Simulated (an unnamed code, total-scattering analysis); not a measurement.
## A molecular-dynamics model of aqueous MgCl2 and its diffraction

Aim: the structure of aqueous MgCl2 at 380 K, and the X-ray and neutron patterns it would give.

Method: ab initio molecular dynamics with the unnamed code (revPBE-D3(BJ), plane waves, PAW default files, Langevin thermostat, no spin, fixed volume, H with the mass of D). Composition: 30 H2O, 2 Mg2+ and 4 Cl-; O 31.2, H 62.5, Mg 2.1, Cl 4.2 atom %; 96 atoms. The average runs over 0.65 ps of 96 atoms, so shells between rare elements are rough. Mean temperature 372 K, largest m.s.d. 1.40 Å², energy drift +0 meV an atom (last third less first, no steady trend), Langevin friction 10 ps⁻¹; the first quarter of the run is discarded. Preparation: last frame of a classical run of this cell, a melt at this density, then 0.4 ps at 380 K with a cheaper basis and a friction of 10 ps⁻¹ (mean temperature of the first stage 359 K), too short to forget the start in full. So short a stretch relaxes bonds and nearest shells but still remembers its start.

## The run

The step of 1 fs has to resolve the fastest vibration, that of H (given the mass of D, which leaves classical structure unchanged and allows a longer step). The volume is fixed, since the run is too short for a cell to find its own; the mean pressure then hints how far the functional is from its own density, with errors up to a few GPa from cell size, k-points and loose SCF steps (the program warns of the last). One k-point, Γ, is the usual economy for a cell of this size. Smeared occupations keep the forces smooth should levels come near the Fermi energy. A dispersion term is added because semilocal functionals bind large anions and molecules too weakly, which shows as excess pressure at a given density. A Langevin thermostat samples the right structure once equilibrated, but its friction lowers diffusion.

input.yaml:

```yaml
crystal:
  lattice:
    - [9.9825, 0.0, 0.0]
    - [0.0, 9.9825, 0.0]
    - [0.0, 0.0, 9.9825]
  atoms:
    - { symbol: O, position: [0.28731, 0.04727, 0.81751] }
    - { symbol: H, position: [0.19737, 0.08357, 0.81321] }
    - { symbol: H, position: [0.35375, 0.12588, 0.81776] }
    - { symbol: O, position: [0.4684, 0.65852, 0.48558] }
[... 90 atom lines left out ...]
    - { symbol: Cl, position: [0.10716, 0.40165, 0.07056] }
    - { symbol: Cl, position: [0.73156, 0.25541, 0.84445] }
kpoints:
  mp_grid: { grid: [1, 1, 1] }
scf:
  occupations: { method: fermi_dirac, width: 0.0327 }
hamiltonian:
  xc: revpbe
  pseudopotentials: { kind: paw }
  dispersion: d3bj
output:
  forces: true
  stress: true
md:
  timestep: 1.0
  n_steps: 855
  ensemble: nvt_langevin
  temperature: 380.0
  initial_velocities: maxwell_boltzmann
  seed: 7
  masses: [{ species: H, mass: 2.014 }]
```

```console
$ dft run input.yaml --threads 4 --pin off --max-ram 10240MiB --backend cpu --events-out ev --progress --plain --runs-dir out
```

```text
Warning: md: disabling space-group detection — thermal motion breaks the input geometry's symmetry, so no spatial operation reduces the k-mesh or symmetrises the density; time reversal is kept, so that k and −k are [...]
Warning: output.stress: scf.convergence.dr2_threshold = 9.6e-8 eV (the default of an md: trajectory) is looser than the 9.6e-9 eV advised for a printed stress (1e-10 eV for each atom of the cell: 96). What an SCF [...]
Warning: RAYON_NUM_THREADS=4 ignored (pool sized by the plan → 4); use --threads N
Engine: dft, aarch64-unknown-linux-gnu
Pseudopotential: O, paw, valence charge 6, recommended cutoff 420 eV (normal), O.paw
Pseudopotential: H, paw, valence charge 1, recommended cutoff 420 eV (normal), H.paw
Pseudopotential: Mg, paw, valence charge 10, recommended cutoff 420 eV (normal), Mg.paw
Pseudopotential: Cl, paw, valence charge 7, recommended cutoff 420 eV (normal), Cl.paw
Functional definition: revPBE
Crystal: 96 atoms, lattice volume = 994.759 Å³
Basis set: ecut = 420 eV, 19549 PW (Γ), exchange–correlation on 144×144×144 points (8 copies of the dense FFT grid, shifted against one another)
Bands: 240, of which v1, the nominal top of the filled ones, is band 144 counted from 1 (143 counted from 0)
k-points: 1
[... other set-up lines, SCF lines and steps between those shown are left out ...]
md step     0: t =     0.00 fs  T =   376.0 K  F+E_penalty+E_count = -26231.59541768 eV  E_kin = 4.666286 eV  P_inst = 0.7273 GPa  (8 SCF iters)
md step     1: t =     1.00 fs  T =   384.7 K  F+E_penalty+E_count = -26231.67668858 eV  E_kin = 4.774278 eV  P_inst = 0.4175 GPa  (8 SCF iters, 3 dispersion substeps)
md step    34: t =    34.00 fs  T =   364.2 K  F+E_penalty+E_count = -26231.70986804 eV  E_kin = 4.518910 eV  P_inst = 0.6767 GPa  (7 SCF iters, 3 dispersion substeps)
md step    68: t =    68.00 fs  T =   336.3 K  F+E_penalty+E_count = -26231.65235759 eV  E_kin = 4.172928 eV  P_inst = -0.2859 GPa  (6 SCF iters, 3 dispersion substeps)
md step   102: t =   102.00 fs  T =   356.2 K  F+E_penalty+E_count = -26232.05907832 eV  E_kin = 4.420116 eV  P_inst = 1.4976 GPa  (7 SCF iters, 3 dispersion substeps)
md step   136: t =   136.00 fs  T =   345.3 K  F+E_penalty+E_count = -26231.52278115 eV  E_kin = 4.284694 eV  P_inst = 0.1222 GPa  (7 SCF iters, 3 dispersion substeps)
md step   170: t =   170.00 fs  T =   379.3 K  F+E_penalty+E_count = -26231.68623981 eV  E_kin = 4.707089 eV  P_inst = 0.6572 GPa  (8 SCF iters, 3 dispersion substeps)
md step   204: t =   204.00 fs  T =   337.3 K  F+E_penalty+E_count = -26231.42593538 eV  E_kin = 4.185637 eV  P_inst = -0.2849 GPa  (7 SCF iters, 3 dispersion substeps)
md step   238: t =   238.00 fs  T =   377.7 K  F+E_penalty+E_count = -26232.07618411 eV  E_kin = 4.686431 eV  P_inst = 0.4484 GPa  (7 SCF iters, 3 dispersion substeps)
md step   272: t =   272.00 fs  T =   284.8 K  F+E_penalty+E_count = -26231.28301043 eV  E_kin = 3.533925 eV  P_inst = 0.6035 GPa  (6 SCF iters, 3 dispersion substeps)
md step   306: t =   306.00 fs  T =   379.6 K  F+E_penalty+E_count = -26232.21854032 eV  E_kin = 4.710543 eV  P_inst = 0.3191 GPa  (7 SCF iters, 3 dispersion substeps)
md step   340: t =   340.00 fs  T =   310.0 K  F+E_penalty+E_count = -26231.25730245 eV  E_kin = 3.846182 eV  P_inst = 0.2097 GPa  (8 SCF iters, 3 dispersion substeps)
md step   374: t =   374.00 fs  T =   376.5 K  F+E_penalty+E_count = -26232.33996899 eV  E_kin = 4.671390 eV  P_inst = 0.4436 GPa  (7 SCF iters, 3 dispersion substeps)
md step   408: t =   408.00 fs  T =   342.2 K  F+E_penalty+E_count = -26231.41212247 eV  E_kin = 4.246885 eV  P_inst = 0.2187 GPa  (7 SCF iters, 3 dispersion substeps)
md step   442: t =   442.00 fs  T =   370.5 K  F+E_penalty+E_count = -26231.37757124 eV  E_kin = 4.597079 eV  P_inst = 0.5271 GPa  (7 SCF iters, 3 dispersion substeps)
md step   476: t =   476.00 fs  T =   354.5 K  F+E_penalty+E_count = -26231.90082081 eV  E_kin = 4.398866 eV  P_inst = 0.8516 GPa  (6 SCF iters, 3 dispersion substeps)
md step   510: t =   510.00 fs  T =   348.4 K  F+E_penalty+E_count = -26232.23663005 eV  E_kin = 4.322915 eV  P_inst = 0.2969 GPa  (8 SCF iters, 3 dispersion substeps)
md step   544: t =   544.00 fs  T =   360.2 K  F+E_penalty+E_count = -26232.07717375 eV  E_kin = 4.469849 eV  P_inst = 0.7920 GPa  (7 SCF iters, 3 dispersion substeps)
md step   578: t =   578.00 fs  T =   403.3 K  F+E_penalty+E_count = -26232.14874999 eV  E_kin = 5.004174 eV  P_inst = 0.9445 GPa  (7 SCF iters, 3 dispersion substeps)
md step   612: t =   612.00 fs  T =   392.2 K  F+E_penalty+E_count = -26231.35057591 eV  E_kin = 4.866571 eV  P_inst = 0.1995 GPa  (7 SCF iters, 3 dispersion substeps)
md step   646: t =   646.00 fs  T =   409.4 K  F+E_penalty+E_count = -26231.35960971 eV  E_kin = 5.080552 eV  P_inst = 1.2633 GPa  (7 SCF iters, 3 dispersion substeps)
md step   680: t =   680.00 fs  T =   416.9 K  F+E_penalty+E_count = -26231.76462511 eV  E_kin = 5.172956 eV  P_inst = 0.8662 GPa  (8 SCF iters, 3 dispersion substeps)
md step   714: t =   714.00 fs  T =   355.6 K  F+E_penalty+E_count = -26231.40228461 eV  E_kin = 4.412511 eV  P_inst = 0.7672 GPa  (7 SCF iters, 3 dispersion substeps)
md step   748: t =   748.00 fs  T =   363.4 K  F+E_penalty+E_count = -26232.02050665 eV  E_kin = 4.509673 eV  P_inst = 0.7436 GPa  (7 SCF iters, 3 dispersion substeps)
md step   782: t =   782.00 fs  T =   372.8 K  F+E_penalty+E_count = -26231.68550169 eV  E_kin = 4.625635 eV  P_inst = 0.9491 GPa  (7 SCF iters, 3 dispersion substeps)
md step   816: t =   816.00 fs  T =   399.8 K  F+E_penalty+E_count = -26231.81381704 eV  E_kin = 4.961328 eV  P_inst = 1.0575 GPa  (6 SCF iters, 3 dispersion substeps)
md step   850: t =   850.00 fs  T =   417.4 K  F+E_penalty+E_count = -26232.11216486 eV  E_kin = 5.179961 eV  P_inst = 0.9656 GPa  (8 SCF iters, 3 dispersion substeps)
[... last step's energies and forces left out ...]
--- MD trajectory: 855 steps, t = 0.0 → 855.0 fs ---
  final state: T = 368.7 K   F+E_penalty+E_count = -26231.74490609 eV   E_kin = 4.575307 eV
```

It took 57 min on 4 threads of Arm Neoverse V1, with other jobs on the host, peak memory 1.1 GiB.

## Analysis

S(Q) is the Faber–Ziman total, Σ ci cj fi fj (Sij − 1)/⟨f⟩² + 1. Below 4 Å⁻¹ the partials are summed on the cell's own reciprocal vectors (from 0.63 Å⁻¹) and folded with a Gaussian of σ = 0.14 Å⁻¹; above it they are transforms of g(r) out to 6.8 Å, tapered over the last 40 %. The fold lowers sharp peaks, and with so few vectors their positions are good to about 0.1 Å⁻¹. X-rays take neutral-atom form factors, neutrons coherent lengths (O 5.8037, H 6.6681, Mg 5.375, Cl 9.5792 fm). Hydrogen is taken as deuterium. G(r) = 4πrρ₀[g(r) − 1] carries the resolution of a Lorch-windowed transform up to 20 Å⁻¹. The patterns are simulated, not measured. The cell is small: beyond half the box only the part of each shell inside it is counted, and low-Q values rest on few vectors. It is averaged over 129 frames.

```csv
T (K),state,density (g/cm³),first clear X-ray maximum (Å⁻¹),its height (X-ray),first clear neutron maximum (Å⁻¹),its height (neutron),Mg–O (Å),O around Mg,Mg–Cl (Å),held,"D over the elements, rough (10⁻⁹ m²/s)"
380,liquid,1.220,2.26,1.84,2.25,1.95,2.10,5.00,2.53,"volume, 0.6 GPa mean",-
```

neutron S(Q):

```tsv
Q (Å⁻¹)	380 K
0.8	0.18
1.1	0.29
1.4	0.46
1.7	1.04
2.0	1.62
2.3	1.93
2.6	1.14
2.9	0.98
3.2	0.78
3.5	0.79
3.8	0.89
4.1	0.90
4.4	0.86
4.7	0.81
5.0	0.78
5.3	0.81
5.6	0.87
5.9	0.93
6.2	0.98
6.5	1.02
6.8	1.04
7.1	1.06
7.4	1.07
7.7	1.09
8.0	1.12
8.3	1.15
8.6	1.15
8.9	1.12
```

At 380 K the maxima of S(Q), Q in Å⁻¹ (height), are X-ray: 2.26 (1.84), 4.49 (1.29), 6.44 (1.21), 8.96 (1.04); neutron: 2.25 (1.95), 3.94 (0.90), 8.48 (1.16), 13.74 (1.07). Its shells:

| pair | first peak (Å) | g there | first minimum (Å) | g there | neighbours | kind | X-ray weight (f = Z) | neutron weight |
| --- | --- | --- | --- | --- | --- | --- | --- | --- |
| O–H | 0.98 | 29.1 | 1.26 | 0.00 | 2.0 H per O, 1.0 O per H | within molecules | 0.19 | 0.36 |
| H–H | 1.55 | 3.3 | 1.84 | 0.11 | 1.0 | within molecules | 0.02 | 0.41 |
| O–Mg | 2.10 | 13.2 | 2.68 | 0.00 | 0.3 Mg per O, 5.0 O per Mg | between molecules | 0.07 | 0.01 |
| H–Cl | 2.16 | 2.7 | 2.66 | 0.53 | 0.3 Cl per H, 4.2 H per Cl | between molecules | 0.05 | 0.08 |
| Mg–Cl | 2.53 | 8.6 | 3.24 | 0.00 | 1.0 Cl per Mg, 0.5 Mg per Cl | between molecules | 0.02 | 0.00 |
| O–O | 2.98 | 2.1 | 3.90 | 0.94 | 7.1 | between molecules | 0.37 | 0.08 |
| O–Cl | 3.10 | 4.1 | 4.04 | 0.67 | 1.2 Cl per O, 8.8 O per Cl | between molecules | 0.21 | 0.03 |

The tapered transform alone would put 1.84 at the neutron maximum of 2.25 Å⁻¹, where the reciprocal vectors give 1.95: a cut in r lowers sharp peaks, which is why the direct sum is used there.

**Reading.** Distances within molecules give the sharpest pair functions, and with hydrogen they rule the neutron S(Q) at high Q: O–H 0.98 Å and H–H 1.55 Å (first peaks only). Between molecules or ions, shells with a clear end include O–Mg at 2.10 Å (0.3 Mg per O, 5.0 O per Mg) and Mg–Cl at 2.53 Å (1.0 Cl per Mg, 0.5 Mg per Cl). Mg holds 5.0 O and 1.0 Cl in its first shell, 6.0 in all; contact pairs exchange slowly and may come from the start. On the last frame 90 % of the H on O, N or F point at an acceptor of another molecule or at an anion within hydrogen-bond range (2.35 Å to O, N, F; 2.85 Å to Cl, Br, I).

[Logs are printed without paths, hosts, clocks, repeated set-up lines and the standing remarks that a program may print on its own settings, such as how far it seeks lower states.]
